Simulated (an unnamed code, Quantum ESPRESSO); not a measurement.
# Band line-up of the CdS/GaAs(110) superlattice, 5 + 5 layers, a = 5.728 Å, part 2 of 7

Wanted: the band alignment of the CdS/GaAs(110) superlattice, 5 + 5 layers, a = 5.728 Å.

Quantum ESPRESSO 7.5; plane-wave DFT, LDA, GBRV ultrasoft pseudopotentials; cross-check by the unnamed code with PAW datasets.

So far. Step 3 (Self-consistent run of bulk CdS): The run needed 8 iterations to bring the estimated error under 1e-07 Ry.

### 4. Bands along a path of bulk CdS

The density is frozen and the levels are solved along a path.

a.bands.in

```
&control
  prefix = 'a.bands'
  outdir = './out'
  pseudo_dir = './pseudo'
  calculation = 'bands'
/
&system
  ibrav = 0
  nat = 4
  ntyp = 2
  ecutwfc = 40
  ecutrho = 200
  occupations = 'smearing'
  smearing = 'fd'
  degauss = 0.002
  nbnd = 26
/
&electrons
  conv_thr = 1e-07
  mixing_beta = 0.5
  electron_maxstep = 120
/
ATOMIC_SPECIES
  Cd  112.4140  cd_lda_v1.uspp.F.UPF
  S   32.0600  s_lda_v1.4.uspp.F.UPF
CELL_PARAMETERS angstrom
  5.72800000000000 0.00000000000000 0.00000000000000
  0.00000000000000 4.05030764263654 0.00000000000000
  0.00000000000000 0.00000000000000 4.05030764263654
ATOMIC_POSITIONS crystal
  Cd  0.000000000000 0.000000000000 0.000000000000
  S   0.250000000000 0.500000000000 0.000000000000
  Cd  0.500000000000 0.500000000000 0.500000000000
  S   0.750000000000 0.000000000000 0.500000000000
K_POINTS crystal_b
6
  0.0000000000 0.0000000000 0.0000000000 20
  1.0000000000 0.0000000000 0.0000000000 1
  0.0000000000 0.0000000000 0.0000000000 20
  0.5000000000 0.0000000000 0.5000000000 1
  0.0000000000 0.0000000000 0.0000000000 20
  0.0000000000 0.5000000000 0.5000000000 1
```

Launch:

```bash
> cp -r out/a.save out/a.bands.save
> cp out/a.xml out/a.bands.xml
> OMP_NUM_THREADS=1 mpirun -n 8 pw.x -nk 8 -in a.bands.in > a.bands.out
```

The program printed:

```text
[banner, memory and clock lines left out]
Program PWSCF v.7.5 starts

          URL

     Atomic positions and unit cell read from directory:
     ./out/a.bands.save/

     Found identity + ( -0.5000 -0.5000 -0.5000) symmetry
     This is a supercell, fractional translations are disabled
     Message from routine setup:
     using ibrav=0 with symmetry is DISCOURAGED, use correct ibrav instead

     G-vector sticks info

     bravais-lattice index     =            0
     lattice parameter (alat)  =      10.8244  a.u.
     unit-cell volume          =     634.1261 (a.u.)^3
     number of atoms/cell      =            4
     number of atomic types    =            2
     number of electrons       =        36.00
     number of Kohn-Sham states=           26
     kinetic-energy cutoff     =      40.0000  Ry
     charge density cutoff     =     200.0000  Ry
     Exchange-correlation=  SLA  PZ   NOGX NOGC
                           (   1   1   0   0   0   0   0)

     celldm(1)=  10.824351  celldm(2)=   0.000000  celldm(3)=   0.000000
     celldm(4)=   0.000000  celldm(5)=   0.000000  celldm(6)=   0.000000

     crystal axes: (cart. coord. in units of alat)
               a(1) = (   1.000000   0.000000   0.000000 )
               a(2) = (   0.000000   0.707107   0.000000 )
               a(3) = (   0.000000   0.000000   0.707107 )

     reciprocal axes: (cart. coord. in units 2 pi/alat)
               b(1) = (  1.000000  0.000000  0.000000 )
               b(2) = (  0.000000  1.414214  0.000000 )
               b(3) = (  0.000000  0.000000  1.414214 )

     PseudoPot. # 1 for Cd read from file:
     ./pseudo/cd_lda_v1.uspp.F.UPF
     Pseudo is Ultrasoft + core correction, Zval = 12.0
     Generated by new atomic code, or converted to UPF format
     Using radial grid of  889 points,  6 beta functions with:
                l(1) =   0
                l(2) =   0
                l(3) =   1
                l(4) =   1
                l(5) =   2
                l(6) =   2
     Q(r) pseudized with  6 coefficients,  rinner =    1.000   1.000   1.000
                                                       1.000   1.000

     PseudoPot. # 2 for S  read from file:
     ./pseudo/s_lda_v1.4.uspp.F.UPF
     Pseudo is Ultrasoft + core correction, Zval =  6.0
     Generated by new atomic code, or converted to UPF format
     Using radial grid of  907 points,  6 beta functions with:
                l(1) =   0
                l(2) =   0
                l(3) =   1
                l(4) =   1
                l(5) =   2
                l(6) =   2
     Q(r) pseudized with  8 coefficients,  rinner =    1.300   1.300   1.300
                                                       1.300   1.300

     atomic species   valence    mass     pseudopotential
     Cd               12.00   112.41400     Cd( 1.00)
     S                 6.00    32.06000     S ( 1.00)

      8 Sym. Ops. (no inversion) found

   Cartesian axes

     site n.     atom                  positions (alat units)
         1        Cd     tau(   1) = (   0.0000000   0.0000000   0.0000000  )
         2        S      tau(   2) = (   0.2500000   0.3535534   0.0000000  )
         3        Cd     tau(   3) = (   0.5000000   0.3535534   0.3535534  )
         4        S      tau(   4) = (   0.7500000   0.0000000   0.3535534  )

     number of k points=    63  Fermi-Dirac smearing, width (Ry)=  0.0020
                       cart. coord. in units 2pi/alat
        k(    1) = (   0.0000000   0.0000000   0.0000000), wk =   0.0317460
        k(    2) = (   0.0500000   0.0000000   0.0000000), wk =   0.0317460
        k(    3) = (   0.1000000   0.0000000   0.0000000), wk =   0.0317460
        k(    4) = (   0.1500000   0.0000000   0.0000000), wk =   0.0317460
        k(    5) = (   0.2000000   0.0000000   0.0000000), wk =   0.0317460
        k(    6) = (   0.2500000   0.0000000   0.0000000), wk =   0.0317460
        k(    7) = (   0.3000000   0.0000000   0.0000000), wk =   0.0317460
        k(    8) = (   0.3500000   0.0000000   0.0000000), wk =   0.0317460
        k(    9) = (   0.4000000   0.0000000   0.0000000), wk =   0.0317460
        k(   10) = (   0.4500000   0.0000000   0.0000000), wk =   0.0317460
        k(   11) = (   0.5000000   0.0000000   0.0000000), wk =   0.0317460
        k(   12) = (   0.5500000   0.0000000   0.0000000), wk =   0.0317460
        k(   13) = (   0.6000000   0.0000000   0.0000000), wk =   0.0317460
        k(   14) = (   0.6500000   0.0000000   0.0000000), wk =   0.0317460
        k(   15) = (   0.7000000   0.0000000   0.0000000), wk =   0.0317460
        k(   16) = (   0.7500000   0.0000000   0.0000000), wk =   0.0317460
        k(   17) = (   0.8000000   0.0000000   0.0000000), wk =   0.0317460
        k(   18) = (   0.8500000   0.0000000   0.0000000), wk =   0.0317460
        k(   19) = (   0.9000000   0.0000000   0.0000000), wk =   0.0317460
        k(   20) = (   0.9500000   0.0000000   0.0000000), wk =   0.0317460
        k(   21) = (   1.0000000   0.0000000   0.0000000), wk =   0.0317460
        k(   22) = (   0.0000000   0.0000000   0.0000000), wk =   0.0317460
        k(   23) = (   0.0250000   0.0000000   0.0353553), wk =   0.0317460
        k(   24) = (   0.0500000   0.0000000   0.0707107), wk =   0.0317460
        k(   25) = (   0.0750000   0.0000000   0.1060660), wk =   0.0317460
        k(   26) = (   0.1000000   0.0000000   0.1414214), wk =   0.0317460
        k(   27) = (   0.1250000   0.0000000   0.1767767), wk =   0.0317460
        k(   28) = (   0.1500000   0.0000000   0.2121320), wk =   0.0317460
        k(   29) = (   0.1750000   0.0000000   0.2474874), wk =   0.0317460
        k(   30) = (   0.2000000   0.0000000   0.2828427), wk =   0.0317460
        k(   31) = (   0.2250000   0.0000000   0.3181981), wk =   0.0317460
        k(   32) = (   0.2500000   0.0000000   0.3535534), wk =   0.0317460
        k(   33) = (   0.2750000   0.0000000   0.3889087), wk =   0.0317460
        k(   34) = (   0.3000000   0.0000000   0.4242641), wk =   0.0317460
        k(   35) = (   0.3250000   0.0000000   0.4596194), wk =   0.0317460
        k(   36) = (   0.3500000   0.0000000   0.4949747), wk =   0.0317460
        k(   37) = (   0.3750000   0.0000000   0.5303301), wk =   0.0317460
        k(   38) = (   0.4000000   0.0000000   0.5656854), wk =   0.0317460
        k(   39) = (   0.4250000   0.0000000   0.6010408), wk =   0.0317460
        k(   40) = (   0.4500000   0.0000000   0.6363961), wk =   0.0317460
        k(   41) = (   0.4750000   0.0000000   0.6717514), wk =   0.0317460
        k(   42) = (   0.5000000   0.0000000   0.7071068), wk =   0.0317460
        k(   43) = (   0.0000000   0.0000000   0.0000000), wk =   0.0317460
[...]
13.2883  13.5951

          k = 0.4000 0.0000 0.5657 (  2723 PWs)   bands (ev):

    -6.2194  -6.1564  -1.7665  -1.7665  -1.7509  -1.7322  -1.3223  -1.2975
    -1.2975  -1.2837  -1.1399  -0.8951   1.3133   1.6663   4.8335   5.0735
     5.2868   5.2868   8.8864   9.3257  12.3119  12.9235  12.9235  13.0981
    13.1463  13.6090

          k = 0.4250 0.0000 0.6010 (  2725 PWs)   bands (ev):

    -6.1985  -6.1625  -1.7628  -1.7628  -1.7543  -1.7435  -1.3071  -1.2929
    -1.2929  -1.2849  -1.0487  -0.8970   1.2550   1.4669   4.9849   5.1321
     5.2542   5.2543   8.8858   9.1487  12.4998  12.9081  12.9081  13.0333
    13.2350  13.5865

          k = 0.4500 0.0000 0.6364 (  2730 PWs)   bands (ev):

    -6.1832  -6.1670  -1.7603  -1.7603  -1.7566  -1.7517  -1.2958  -1.2893
    -1.2893  -1.2857  -0.9713  -0.8983   1.2118   1.3114   5.1056   5.1756
     5.2305   5.2306   8.8839   9.0065  12.6786  12.8955  12.8955  12.9511
    13.3394  13.5312

          k = 0.4750 0.0000 0.6718 (  2730 PWs)   bands (ev):

    -6.1738  -6.1698  -1.7588  -1.7588  -1.7579  -1.7567  -1.2887  -1.2871
    -1.2871  -1.2861  -0.9184  -0.8991   1.1853   1.2112   5.1840   5.2023
     5.2161   5.2162   8.8822   8.9138  12.8232  12.8872  12.8872  12.9012
    13.4047  13.4625

          k = 0.5000 0.0000 0.7071 (  2700 PWs)   bands (ev):

    -6.1707  -6.1707  -1.7584  -1.7583  -1.7582  -1.7581  -1.2864  -1.2863
    -1.2861  -1.2860  -0.8994  -0.8993   1.1763   1.1764   5.2113   5.2113
     5.2113   5.2114   8.8816   8.8816  12.8844  12.8844  12.8844  12.8844
    13.4269  13.4269

          k = 0.0000 0.0000 0.0000 (  2725 PWs)   bands (ev):

    -6.6800  -6.0135  -1.8977  -1.8977  -1.8977  -1.6803  -1.4852  -1.4852
    -1.3313  -1.3313  -1.2263  -0.8347   1.7456   3.9274   3.9274   6.0801
     6.0802   6.0802   7.0209   9.2892  10.2715  12.3563  12.3563  12.3563
    15.2108  16.9038

          k = 0.0000 0.0354 0.0354 (  2721 PWs)   bands (ev):

    -6.6759  -6.0136  -1.8963  -1.8956  -1.8956  -1.6791  -1.4888  -1.4839
    -1.3322  -1.3307  -1.2275  -0.8281   1.7459   3.9147   3.9193   5.9851
     6.0633   6.0634   7.1212   9.3227  10.2958  12.3205  12.3772  12.3773
    15.1824  16.7477

          k = 0.0000 0.0707 0.0707 (  2725 PWs)   bands (ev):

    -6.6637  -6.0137  -1.8921  -1.8894  -1.8894  -1.6759  -1.4990  -1.4802
    -1.3351  -1.3288  -1.2315  -0.8095   1.7469   3.8782   3.8960   5.7694
     6.0138   6.0139   7.3518   9.4216  10.3674  12.2184  12.4393  12.4393
    15.0998  16.3847

          k = 0.0000 0.1061 0.1061 (  2711 PWs)   bands (ev):

    -6.6436  -6.0140  -1.8849  -1.8790  -1.8790  -1.6708  -1.5140  -1.4739
    -1.3394  -1.3256  -1.2381  -0.7813   1.7485   3.8224   3.8602   5.5103
     5.9341   5.9342   7.6342   9.5811  10.4822  12.0629  12.5404  12.5404
    14.9702  15.9337

          k = 0.0000 0.1414 0.1414 (  2729 PWs)   bands (ev):

    -6.6162  -6.0143  -1.8744  -1.8647  -1.8647  -1.6649  -1.5317  -1.4648
    -1.3453  -1.3215  -1.2473  -0.7469   1.7506   3.7538   3.8157   5.2369
     5.8282   5.8282   7.9366   9.7941  10.6333  11.8702  12.6775  12.6775
    14.8035  15.4471

          k = 0.0000 0.1768 0.1768 (  2713 PWs)   bands (ev):

    -6.5820  -6.0146  -1.8601  -1.8466  -1.8466  -1.6585  -1.5497  -1.4529
    -1.3519  -1.3161  -1.2589  -0.7098   1.7530   3.6796   3.7672   4.9595
     5.7005   5.7006   8.2447  10.0517  10.8117  11.6553  12.8471  12.8471
    14.6111  14.9506

          k = 0.0000 0.2121 0.2121 (  2709 PWs)   bands (ev):

    -6.5420  -6.0149  -1.8420  -1.8251  -1.8250  -1.6525  -1.5665  -1.4383
    -1.3588  -1.3099  -1.2728  -0.6737   1.7556   3.6073   3.7196   4.6819
     5.5560   5.5561   8.5495  10.3429  11.0051  11.4312  13.0456  13.0456
    14.4063  14.4616

          k = 0.0000 0.2475 0.2475 (  2705 PWs)   bands (ev):

    -6.4970  -6.0152  -1.8198  -1.8004  -1.8004  -1.6474  -1.5806  -1.4215
    -1.3649  -1.3028  -1.2887  -0.6416   1.7579   3.5434   3.6772   4.4057
     5.3996   5.3996   8.8420  10.6526  11.1976  11.2083  13.2696  13.2697
    13.9975  14.2053

          k = 0.0000 0.2828 0.2828 (  2701 PWs)   bands (ev):

    -6.4482  -6.0154  -1.7940  -1.7729  -1.7729  -1.6436  -1.5913  -1.4037
    -1.3688  -1.3055  -1.2953  -0.6165   1.7599   3.4935   3.6441   4.1316
     5.2359   5.2360   9.1119  10.9556  10.9955  11.3678  13.5162  13.5163
    13.5843  14.0294

          k = 0.0000 0.3182 0.3182 (  2713 PWs)   bands (ev):

    -6.3968  -6.0156  -1.7656  -1.7433  -1.7433  -1.6413  -1.5980  -1.3872
    -1.3683  -1.3213  -1.2873  -0.6005   1.7611   3.4619   3.6229   3.8601
     5.0693   5.0694   9.3463  10.8017  11.2020  11.4885  13.2719  13.7827
    13.7828  13.9054

          k = 0.0000 0.3536 0.3536 (  2703 PWs)   bands (ev):

    -6.3442  -6.0156  -1.7366  -1.7119  -1.7119  -1.6405  -1.6002  -1.3791
    -1.3601  -1.3290  -1.2791  -0.5950   1.7616   3.4510   3.5919   3.6157
     4.9036   4.9037   9.5287  10.6376  11.3040  11.5328  13.1478  13.8600
    14.0670  14.0670

          k = 0.0000 0.3889 0.3889 (  2709 PWs)   bands (ev):

    -6.2918  -6.0156  -1.7101  -1.6796  -1.6796  -1.6413  -1.5980  -1.3872
    -1.3404  -1.3213  -1.2708  -0.6005   1.7611   3.3279   3.4619   3.6229
     4.7424   4.7425   9.6412  10.5156  11.2020  11.4885  13.2719  13.9054
    14.2161  14.3669

          k = 0.0000 0.4243 0.4243 (  2701 PWs)   bands (ev):

    -6.2407  -6.0154  -1.6896  -1.6470  -1.6470  -1.6436  -1.5913  -1.4037
    -1.3059  -1.3055  -1.2628  -0.6165   1.7599   3.0698   3.4935   3.6440
     4.5890   4.5890   9.6740  10.4424  10.9556  11.3678  13.5843  14.0294
    14.2062  14.6806

          k = 0.0000 0.4596 0.4596 (  2701 PWs)   bands (ev):

    -6.1924  -6.0152  -1.6767  -1.6474  -1.6151  -1.6151  -1.5806  -1.4215
    -1.2887  -1.2551  -1.2547  -0.6416   1.7579   2.8200   3.5434   3.6772
     4.4461   4.4462   9.6417  10.4063  10.6526  11.1976  13.9975  14.2053
    14.2703  15.0058

          k = 0.0000 0.4950 0.4950 (  2705 PWs)   bands (ev):

    -6.1481  -6.0149  -1.6707  -1.6525  -1.5848  -1.5847  -1.5665  -1.4383
    -1.2728  -1.2480  -1.1891  -0.6737   1.7556   2.5817   3.6073   3.7195
     4.3164   4.3165   9.5749  10.3429  10.3842  11.0051  14.3949  14.4063
    14.4616  15.3395

          k = 0.0000 0.5303 0.5303 (  2717 PWs)   bands (ev):

    -6.1088  -6.0146  -1.6697  -1.6585  -1.5570  -1.5570  -1.5497  -1.4529
    -1.2589  -1.2417  -1.1133  -0.7098   1.7531   2.3597   3.6796   3.7672
     4.2023   4.2024   9.4990  10.0518  10.3619  10.8117  14.5605  14.6112
    14.9506  15.6777

          k = 0.0000 0.5657 0.5657 (  2709 PWs)   bands (ev):

    -6.0754  -6.0143  -1.6716  -1.6649  -1.5325  -1.5325  -1.5316  -1.4648
    -1.2473  -1.2363  -1.0335  -0.7469   1.7507   2.1599   3.7538   3.8156
     4.1059   4.1060   9.4279   9.7941  10.3368  10.6333  14.7448  14.8035
    15.4471  16.0132

          k = 0.0000 0.6010 0.6010 (  2691 PWs)   bands (ev):

    -6.0488  -6.0140  -1.6746  -1.6708  -1.5140  -1.5124  -1.5123  -1.4739
    -1.2381  -1.2319  -0.9573  -0.7813   1.7486   1.9898   3.8224   3.8601
     4.0289   4.0290   9.3688   9.5811  10.3117  10.4822  14.9240  14.9702
    15.9337  16.3340

          k = 0.0000 0.6364 0.6364 (  2700 PWs)   bands (ev):

    -6.0293  -6.0137  -1.6774  -1.6758  -1.4990  -1.4974  -1.4974  -1.4802
    -1.2315  -1.2288  -0.8932  -0.8095   1.7470   1.8583   3.8782   3.8960
     3.9729   3.9729   9.3250   9.4216  10.2905  10.3674  15.0745  15.0998
    16.3847  16.6177

          k = 0.0000 0.6718 0.6718 (  2716 PWs)   bands (ev):

    -6.0175  -6.0136  -1.6795  -1.6791  -1.4888  -1.4883  -1.4882  -1.4839
    -1.2276  -1.2269  -0.8500  -0.8281   1.7459   1.7745   3.9147   3.9193
     3.9388   3.9389   9.2982   9.3227  10.2764  10.2958  15.1753  15.1824
    16.7477  16.8251

          k = 0.0000 0.7071 0.7071 (  2724 PWs)   bands (ev):

    -6.0135  -6.0135  -1.6804  -1.6802  -1.4854  -1.4852  -1.4852  -1.4850
    -1.2263  -1.2262  -0.8347  -0.8347   1.7456   1.7456   3.9273   3.9273
     3.9274   3.9274   9.2892   9.2892  10.2715  10.2715  15.2108  15.2108
    16.9038  16.9038

     XML data file, pseudopotentials, collected wavefunctions

```

Numbers from this step:

| Quantity | Value |
| --- | --- |
| valence top, on the run's zero | 6.080 eV |
| conduction bottom, on the run's zero | 7.021 eV |
| gap by band count | 0.9407 eV |

Band numbers count within the set of bands kept for display; the cell holds two formula units, so the X point along 001 folds onto the zone centre. Electronic bands along the path, in eV, zero at the Fermi level, which the smearing puts inside the gap; v1 is the highest filled band, c1 the lowest empty one:

```
  point     v4     v3     v2     v1    c1    c2    c3    c4
      L  -1.36  -1.36  -1.36  -1.36  2.31  2.31  6.32  6.32
halfway  -2.72  -2.03  -0.95  -0.95  2.12  3.53  4.87  5.59
      Γ  -2.64  -0.49  -0.49  -0.49  0.45  2.72  3.70  5.79
halfway  -2.98  -2.95  -1.66  -1.66  2.96  4.07  4.74  4.96
      X  -2.64  -2.64  -2.64  -2.64  2.72  2.72  3.70  3.70
```

### 5. Electrostatic potential of bulk CdS

plot_num = 11 writes the bare and Hartree potential, whose mean serves as the common reference.

a.pot.in

```
&inputpp
  prefix = 'a'
  outdir = './out'
  filplot = 'a.pot.dat'
  plot_num = 11
/
```

Launch:

```bash
> OMP_NUM_THREADS=1 mpirun -n 8 pp.x -in a.pot.in > a.pot.out
```

The program printed:

```text
[banner, memory and clock lines left out]
Program POST-PROC v.7.5 starts

          URL

     ./out/a.save/

     IMPORTANT: XC functional enforced from input :
     Exchange-correlation= PZ
                           (   1   1   0   0   0   0   0)
     Any further DFT definition will be discarded
     Please, verify this is what you really want

     Check: negative core charge=   -0.000001

     negative rho (up, down):  3.857E-02 0.000E+00

     Calling punch_plot, plot_num =  11
     Writing data to file  a.pot.dat
     Message from routine chdens:
     namelist plot not found or invalid, exiting
```

Electrostatic potential energy of an electron; zero at the Fermi level, which the smearing puts inside the gap. Potential energy, planar mean against z:

z (Å), potential energy, planar mean (eV) and a bar from the least value:
```
     0.00      -7.94 
     0.11      -7.63 #
     0.23      -6.75 ####
     0.34      -5.44 ########
     0.45      -3.88 #############
     0.56      -2.28 ###################
     0.68      -0.86 #######################
     0.79       0.23 ###########################
     0.90       0.93 #############################
     1.01       1.18 ##############################
     1.13       0.93 #############################
     1.24       0.23 ###########################
     1.35      -0.86 #######################
     1.46      -2.28 ###################
     1.58      -3.88 #############
     1.69      -5.44 ########
     1.80      -6.75 ####
     1.91      -7.63 #
     2.03      -7.94 
     2.14      -7.63 #
     2.25      -6.75 ####
     2.36      -5.44 ########
     2.48      -3.88 #############
     2.59      -2.28 ###################
     2.70      -0.86 #######################
     2.81       0.23 ###########################
     2.93       0.93 #############################
     3.04       1.18 ##############################
     3.15       0.93 #############################
     3.26       0.23 ###########################
     3.38      -0.86 #######################
     3.49      -2.28 ###################
     3.60      -3.88 #############
     3.71      -5.44 ########
     3.83      -6.75 ####
     3.94      -7.63 #
```

### 6. Planar and running averages of bulk CdS

average.x takes the planar mean and smooths it over a window of one repeat.

a.avg.in

```
1
a.pot.dat
1.0
40
3
7.6539721651
```

Launch:

```bash
> OMP_NUM_THREADS=1 average.x < a.avg.in > a.avg.out
```

The program printed:

```text
[banner, memory and clock lines left out]
Program AVERAGE v.7.5 starts

          URL

     Reading header from file  a.pot.dat
     Reading data from file  a.pot.dat
     Output written to file avg.dat

[...]
```

Numbers from this step:

| Item | Value |
| --- | --- |
| average.x's running mean over the crystal, on the run's own zero | 3.340 eV |
| mean potential by an exact Fourier window over the crystal, on the run's own zero | 3.340 eV |

Electrostatic potential energy of an electron; zero at the Fermi level, which the smearing puts inside the gap; window 4.0503 Å. The potential energy, running mean stays at -3.23 eV for z from 0 to 3.95 Å.

[end of part 2 of 7]

[Logs are printed without paths, hosts, clocks, repeated set-up lines and the standing remarks that a program may print on its own settings, such as how far it seeks lower states.]

[Hosts, paths, dates, database ids (printed as entryN), source tags and the programs' standing remarks are cut or masked in the printed files.]

[Maps of the electrostatic potential energy from the unnamed code leave out the sawtooth potential of an applied field or a dipole correction, so their vacuum need not be flat; planar profiles and work functions include it.]
